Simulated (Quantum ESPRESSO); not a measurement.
# Band extrema and thermoelectric coefficients of PbSe, part 2 of 6

Wanted: the gap, valleys, effective masses and constant-relaxation-time transport of PbSe.

Quantum ESPRESSO 7.5; DFT PBEsol, scalar-relativistic, plane waves, GBRV ultrasoft pseudopotentials.

So far, gap on the ground-state mesh (eV): step 2 (a first look on a coarse mesh) 0.213.

## Step 3: Relaxing the structure

Band edges move by tens of meV for each per cent of volume, so cell and ions are relaxed before anything is read from the bands.

File relax.in:

```
&control
   calculation = 'vc-relax'
   prefix = 'x'
   outdir = './tmp'
   pseudo_dir = './pseudo'
   tprnfor = .true.
   tstress = .true.
   forc_conv_thr = 2.0d-05
   etot_conv_thr = 1.0d-07
   nstep = 40
/
&system
   ibrav = 0
   nat = 2
   ntyp = 2
   ecutwfc = 40.0
   ecutrho = 240.0
   occupations = 'smearing'
   smearing = 'gaussian'
   degauss = 0.002
/
&electrons
   conv_thr = 1.0d-11
   mixing_beta = 0.7
   electron_maxstep = 100
/
&ions
/
&cell
   press_conv_thr = 0.1
/
ATOMIC_SPECIES
 Se     78.9710  Se.upf
 Pb    207.2000  Pb.upf
CELL_PARAMETERS angstrom
     0.000000000    3.062000000    3.062000000
     3.062000000    0.000000000    3.062000000
     3.062000000    3.062000000    0.000000000
ATOMIC_POSITIONS crystal
 Se     0.000000000   0.000000000   0.000000000
 Pb     0.500000000   0.500000000   0.500000000
K_POINTS automatic
 8 8 8 0 0 0
```

Started as:

```console
> OMP_NUM_THREADS=1 mpirun -n 4 pw.x -nk 4 -in relax.in > relax.out
```

The log of the run:

```text
[banner, memory and clock lines left out]
Program PWSCF v.7.5

     Message from routine setup:
     using ibrav=0 with symmetry is DISCOURAGED, use correct ibrav instead

     G-vector sticks info

     bravais-lattice index     =            0
     lattice parameter (alat)  =       8.1831  a.u.
     unit-cell volume          =     387.4736 (a.u.)^3
     number of atoms/cell      =            2
     number of atomic types    =            2
     number of electrons       =        20.00
     number of Kohn-Sham states=           14
     kinetic-energy cutoff     =      40.0000  Ry
     charge density cutoff     =     240.0000  Ry
     scf convergence threshold =      1.0E-11
     mixing beta               =       0.7000
     number of iterations used =            8  plain     mixing
     energy convergence thresh.=      1.0E-07
     force convergence thresh. =      2.0E-05
     press convergence thresh. =      1.0E-01
     Exchange-correlation= SLA  PW   PSX  PSC
                           (   1   4  10   8   0   0   0)
     nstep                     =           40

     celldm(1)=   8.183122  celldm(2)=   0.000000  celldm(3)=   0.000000
     celldm(4)=   0.000000  celldm(5)=   0.000000  celldm(6)=   0.000000

     crystal axes: (cart. coord. in units of alat)
               a(1) = (   0.000000   0.707107   0.707107 )
               a(2) = (   0.707107   0.000000   0.707107 )
               a(3) = (   0.707107   0.707107   0.000000 )

     reciprocal axes: (cart. coord. in units 2 pi/alat)
               b(1) = ( -0.707107  0.707107  0.707107 )
               b(2) = (  0.707107 -0.707107  0.707107 )
               b(3) = (  0.707107  0.707107 -0.707107 )

     PseudoPot. # 1 for Se read from file:
     ./pseudo/Se.upf
     Pseudo is Ultrasoft + core correction, Zval =  6.0
     Using radial grid of  877 points,  6 beta functions with:
                l(1) =   0
                l(2) =   0
                l(3) =   1
                l(4) =   1
                l(5) =   2
                l(6) =   2
     Q(r) pseudized with  8 coefficients,  rinner =    1.300   1.300   1.300
                                                       1.300   1.300

     PseudoPot. # 2 for Pb read from file:
     ./pseudo/Pb.upf
     Pseudo is Ultrasoft + core correction, Zval = 14.0
     Using radial grid of  899 points,  6 beta functions with:
                l(1) =   0
                l(2) =   0
                l(3) =   1
                l(4) =   1
                l(5) =   2
                l(6) =   2
     Q(r) pseudized with  6 coefficients,  rinner =    1.000   1.000   1.000
                                                       1.000   1.000

     atomic species   valence    mass     pseudopotential
     Se                6.00    78.97100     Se( 1.00)
     Pb               14.00   207.20000     Pb( 1.00)

     48 Sym. Ops., with inversion, found

   Cartesian axes

     site n.     atom                  positions (alat units)
         1        Se     tau(   1) = (   0.0000000   0.0000000   0.0000000  )
         2        Pb     tau(   2) = (   0.7071068   0.7071068   0.7071068  )

     number of k points=    29  Gaussian smearing, width (Ry)=  0.0020
                       cart. coord. in units 2pi/alat
        k(    1) = (   0.0000000   0.0000000   0.0000000), wk =   0.0039062
        k(    2) = (   0.0883883   0.0883883  -0.0883883), wk =   0.0312500
        k(    3) = (   0.1767767   0.1767767  -0.1767767), wk =   0.0312500
        k(    4) = (   0.2651650   0.2651650  -0.2651650), wk =   0.0312500
        k(    5) = (  -0.3535534  -0.3535534   0.3535534), wk =   0.0156250
        k(    6) = (   0.1767767   0.0000000   0.0000000), wk =   0.0234375
        k(    7) = (   0.2651650   0.0883883  -0.0883883), wk =   0.0937500
        k(    8) = (   0.3535534   0.1767767  -0.1767767), wk =   0.0937500
        k(    9) = (  -0.2651650  -0.4419417   0.4419417), wk =   0.0937500
        k(   10) = (  -0.1767767  -0.3535534   0.3535534), wk =   0.0937500
        k(   11) = (  -0.0883883  -0.2651650   0.2651650), wk =   0.0937500
        k(   12) = (   0.0000000  -0.1767767   0.1767767), wk =   0.0468750
        k(   13) = (   0.3535534   0.0000000   0.0000000), wk =   0.0234375
        k(   14) = (   0.4419417   0.0883883  -0.0883883), wk =   0.0937500
        k(   15) = (  -0.1767767  -0.5303301   0.5303301), wk =   0.0937500
        k(   16) = (  -0.0883883  -0.4419417   0.4419417), wk =   0.0937500
[...]
Dense  grid:    24309 G-vectors     FFT dimensions: (  45,  45,  45)

     Smooth grid:    13323 G-vectors     FFT dimensions: (  36,  36,  36)

     Check: negative core charge=   -0.000003

     Initial potential from superposition of free atoms

     starting charge      19.9978, renormalised to      20.0000

     negative rho (up, down):  1.527E-02 0.000E+00
     Starting wfcs are   13 randomized atomic wfcs +    1 random wfcs

     per-process dynamical memory:    42.0 Mb

     Self-consistent Calculation

     iteration #  1     ecut=    40.00 Ry     beta= 0.70
     Davidson diagonalization with overlap
     ethr =  1.00E-02,  avg # of iterations =  3.7

     Threshold (ethr) on eigenvalues was too large:
     Diagonalizing with lowered threshold

     Davidson diagonalization with overlap
     ethr =  3.42E-04,  avg # of iterations =  1.1

     negative rho (up, down):  1.398E-02 0.000E+00

     total energy              =    -207.24400854 Ry
     estimated scf accuracy    <       0.06706615 Ry

     iteration #  2     ecut=    40.00 Ry     beta= 0.70
     Davidson diagonalization with overlap
     ethr =  3.35E-04,  avg # of iterations =  2.1

     negative rho (up, down):  1.453E-02 0.000E+00

     total energy              =    -207.26072945 Ry
     estimated scf accuracy    <       0.04743054 Ry

     iteration #  3     ecut=    40.00 Ry     beta= 0.70
     Davidson diagonalization with overlap
     ethr =  2.37E-04,  avg # of iterations =  2.0

     negative rho (up, down):  1.441E-02 0.000E+00

     total energy              =    -207.27124323 Ry
     estimated scf accuracy    <       0.00037370 Ry

     iteration #  4     ecut=    40.00 Ry     beta= 0.70
     Davidson diagonalization with overlap
     ethr =  1.87E-06,  avg # of iterations =  4.6

     negative rho (up, down):  1.447E-02 0.000E+00

     total energy              =    -207.27131702 Ry
     estimated scf accuracy    <       0.00000247 Ry

     iteration #  5     ecut=    40.00 Ry     beta= 0.70
     Davidson diagonalization with overlap
     ethr =  1.23E-08,  avg # of iterations = 10.1

[...]
cart. coord. in units 2pi/alat
[...]
k(   22) = (   0.3551073   0.1775536  -0.0000000), wk =   0.0937500
        k(   23) = (  -0.2663305  -0.4438841   0.6214377), wk =   0.1875000
        k(   24) = (  -0.1775536  -0.3551073   0.5326609), wk =   0.0937500
        k(   25) = (  -0.1775536  -0.5326609   0.7102146), wk =   0.0937500
        k(   26) = (  -0.0887768  -0.4438841   0.6214377), wk =   0.1875000
        k(   27) = (  -0.0000000  -0.3551073   0.5326609), wk =   0.0937500
        k(   28) = (  -0.7102146   0.1775536   0.0000000), wk =   0.0468750
        k(   29) = (  -0.7102146   0.3551073  -0.0000000), wk =   0.0234375

     Dense  grid:    23973 G-vectors     FFT dimensions: (  45,  45,  45)

     Smooth grid:    13107 G-vectors     FFT dimensions: (  36,  36,  36)

     Check: negative core charge=   -0.000003

     Initial potential from superposition of free atoms

     starting charge      19.9978, renormalised to      20.0000

[...]
Starting wfcs are   13 randomized atomic wfcs +    1 random wfcs

     per-process dynamical memory:    43.3 Mb

     Self-consistent Calculation

[...]
c_bands:  1 eigenvalues not converged
     c_bands:  1 eigenvalues not converged
[...]
c_bands:  1 eigenvalues not converged
[...]
total energy              =    -207.27145358 Ry
[...]
iteration #  6     ecut=    40.00 Ry     beta= 0.70
     Davidson diagonalization with overlap
     c_bands:  1 eigenvalues not converged
     ethr =  1.46E-09,  avg # of iterations =  3.6

[...]
total energy              =    -207.27145363 Ry
     estimated scf accuracy    <       0.00000002 Ry

     iteration #  7     ecut=    40.00 Ry     beta= 0.70
     Davidson diagonalization with overlap
     ethr =  1.22E-10,  avg # of iterations =  6.1

[...]
total energy              =    -207.27145366 Ry
     estimated scf accuracy    <          1.5E-09 Ry

     iteration #  8     ecut=    40.00 Ry     beta= 0.70
     Davidson diagonalization with overlap
     ethr =  7.25E-12,  avg # of iterations =  4.5

     negative rho (up, down):  1.489E-02 0.000E+00

     total energy              =    -207.27145366 Ry
     estimated scf accuracy    <          1.7E-10 Ry

     iteration #  9     ecut=    40.00 Ry     beta= 0.70
     Davidson diagonalization with overlap
     ethr =  8.44E-13,  avg # of iterations =  5.6

     negative rho (up, down):  1.489E-02 0.000E+00

     total energy              =    -207.27145366 Ry
     estimated scf accuracy    <          4.3E-11 Ry

     iteration # 10     ecut=    40.00 Ry     beta= 0.70
     Davidson diagonalization with overlap
     ethr =  2.14E-13,  avg # of iterations =  2.3

     negative rho (up, down):  1.489E-02 0.000E+00

     total energy              =    -207.27145366 Ry
     estimated scf accuracy    <          6.9E-12 Ry

     iteration # 11     ecut=    40.00 Ry     beta= 0.70
     Davidson diagonalization with overlap
     ethr =  1.00E-13,  avg # of iterations =  4.2

     negative rho (up, down):  1.489E-02 0.000E+00

     total energy              =    -207.27145366 Ry
     estimated scf accuracy    <          5.1E-13 Ry

     iteration # 12     ecut=    40.00 Ry     beta= 0.70
     Davidson diagonalization with overlap
     ethr =  1.00E-13,  avg # of iterations =  1.0

     negative rho (up, down):  1.489E-02 0.000E+00

     total energy              =    -207.27145366 Ry
     estimated scf accuracy    <          1.1E-13 Ry

     iteration # 13     ecut=    40.00 Ry     beta= 0.70
     Davidson diagonalization with overlap
     ethr =  1.00E-13,  avg # of iterations =  1.0

     negative rho (up, down):  1.489E-02 0.000E+00

     End of self-consistent calculation

          k = 0.0000 0.0000 0.0000 (  1639 PWs)   bands (ev):

[...]
k = 0.2663 0.2663-0.2663 (  1634 PWs)   bands (ev):

[...]
k = 0.1776 0.0000-0.0000 (  1623 PWs)   bands (ev):

[...]
k = 0.2663 0.0888-0.0888 (  1631 PWs)   bands (ev):

[...]
k = 0.3551 0.1776-0.1776 (  1639 PWs)   bands (ev):

[...]
k = 0.0000-0.1776 0.1776 (  1622 PWs)   bands (ev):

[...]
k = 0.3551 0.0000-0.0000 (  1636 PWs)   bands (ev):

[...]
k = 0.4439 0.0888-0.0888 (  1639 PWs)   bands (ev):

[...]
k =-0.0888-0.4439 0.4439 (  1633 PWs)   bands (ev):

[...]
k = 0.0000-0.3551 0.3551 (  1634 PWs)   bands (ev):

[...]
k = 0.5327 0.0000-0.0000 (  1632 PWs)   bands (ev):

[...]
k =-0.0888-0.6214 0.6214 (  1640 PWs)   bands (ev):

[...]
k = 0.0000-0.5327 0.5327 (  1638 PWs)   bands (ev):

[...]
k =-0.7102-0.0000 0.0000 (  1660 PWs)   bands (ev):

[...]
k = 0.3551 0.1776-0.0000 (  1640 PWs)   bands (ev):

    -8.6088  -8.5703  -8.5687  -8.5448  -8.5405  -4.7478   0.4019   5.2379
[...]
k =-0.2663-0.4439 0.6214 (  1632 PWs)   bands (ev):

    -8.6226  -8.5752  -8.5633  -8.5418  -8.5335  -4.3711  -0.1047   4.8831
[...]
k =-0.1776-0.3551 0.5327 (  1634 PWs)   bands (ev):

    -8.6275  -8.5785  -8.5564  -8.5456  -8.5294  -4.1853  -0.3484   4.8735
[...]
k =-0.1776-0.5327 0.7102 (  1634 PWs)   bands (ev):

    -8.6611  -8.5756  -8.5592  -8.5323  -8.5272  -4.2257   0.2541   4.3810
     4.7438   6.1160  11.5056  12.2984  12.8606  14.1389

          k =-0.0888-0.4439 0.6214 (  1636 PWs)   bands (ev):

    -8.6612  -8.5672  -8.5635  -8.5410  -8.5233  -4.0371   0.0432   3.8865
     4.5555   6.8218  10.5659  12.5735  13.2500  14.7345

          k =-0.0000-0.3551 0.5327 (  1639 PWs)   bands (ev):

    -8.6447  -8.5723  -8.5539  -8.5503  -8.5276  -4.1029  -0.1006   4.0699
     4.8956   7.3507   9.8203  12.2237  12.9775  15.8954

          k =-0.7102 0.1776 0.0000 (  1636 PWs)   bands (ev):

    -8.6872  -8.5778  -8.5539  -8.5300  -8.5196  -3.9810   0.4196   3.3062
     4.5551   5.9201  12.0281  12.2096  13.9276  14.3498

          k =-0.7102 0.3551-0.0000 (  1628 PWs)   bands (ev):

    -8.6659  -8.5659  -8.5545  -8.5545  -8.5196  -3.9661   0.1259   3.8696
     3.8696   7.4119  10.0429  13.1152  13.1152  15.9079

     the Fermi energy is     8.3059 ev

!    total energy              =    -207.27145366 Ry
     estimated scf accuracy    <          5.3E-14 Ry
     smearing contrib. (-TS)   =      -0.00000000 Ry
     internal energy E=F+TS    =    -207.27145365 Ry

     The total energy is F=E-TS. E is the sum of the following terms:
     one-electron contribution =     -39.06327026 Ry
     hartree contribution      =      32.45647990 Ry
     xc contribution           =     -92.45788521 Ry
     ewald contribution        =    -108.20677808 Ry

     convergence has been achieved in  13 iterations

     negative rho (up, down):  1.489E-02 0.000E+00

     Forces acting on atoms (cartesian axes, Ry/au):

     atom    1 type  1   force =     0.00000000   -0.00000000    0.00000000
     atom    2 type  2   force =     0.00000000    0.00000000   -0.00000000

     Total force =     0.000000     Total SCF correction =     0.000000

     Computing stress (Cartesian axis) and pressure

     negative rho (up, down):  1.489E-02 0.000E+00
          total   stress  (Ry/bohr**3)                   (kbar)     P=        0.06
   0.00000038  -0.00000000  -0.00000000            0.06       -0.00       -0.00
  -0.00000000   0.00000038  -0.00000000           -0.00        0.06       -0.00
  -0.00000000  -0.00000000   0.00000038           -0.00       -0.00        0.06

     XML data file, charge density, pseudopotentials, collected wavefunctions
```

Wall time 32 s (4 MPI ranks of Arm Neoverse V1, shared host); peak memory 0.08 GiB; 2.1 min of CPU time.

Step by step:

| step | energy less that of the first step (eV) | largest force (eV/Å) | volume (Å³) |
| --- | --- | --- | --- |
| 1 | 0.0000 | 0.0000 | 57.42 |
| 2 | -0.0007 | 0.0000 | 57.22 |
| 3 | -0.0014 | 0.0000 | 56.92 |
| 4 | -0.0016 | 0.0000 | 56.67 |
| 5 | -0.0016 | 0.0000 | 56.67 |
| 6 | -0.0015 | 0.0000 | 56.67 |

| conventional cell, symmetrised | before | after | change |
| --- | --- | --- | --- |
| a (Å) | 6.124 | 6.097 | -0.4 % |
| b (Å) | 6.124 | 6.097 | -0.4 % |
| c (Å) | 6.124 | 6.097 | -0.4 % |
| volume (Å³/atom) | 28.71 | 28.33 | -1.3 % |

The relaxed structure:

```
Se Pb
1.0
     0.00000    3.04860    3.04860
     3.04860    0.00000    3.04860
     3.04860    3.04860    0.00000
Se Pb
1 1
Cartesian
  0.0000 0.0000 0.0000
  3.0486 3.0486 3.0486
```

Numbers from this step:

| Item | Value |
| --- | --- |
| free energy | -2820.0718 eV |
| energy per atom | -1410.0359 eV |
| volume per atom | 28.33 Å³ |
| pressure | 0.006000 GPa |
| gap on the ground-state mesh | 0.1661 eV |

The cell shrank by 1.3 % in volume.

(Part 2 of 6 ends here.)

[Launcher and loader lines and one remark on files are left out of these logs.]

[Logs are printed without paths, hosts, clocks, repeated set-up lines and the standing remarks that a program may print on its own settings, such as how far it seeks lower states.]

[Hosts, paths, dates, database ids (printed as entryN), source tags and the programs' standing remarks are cut or masked in the printed files.]
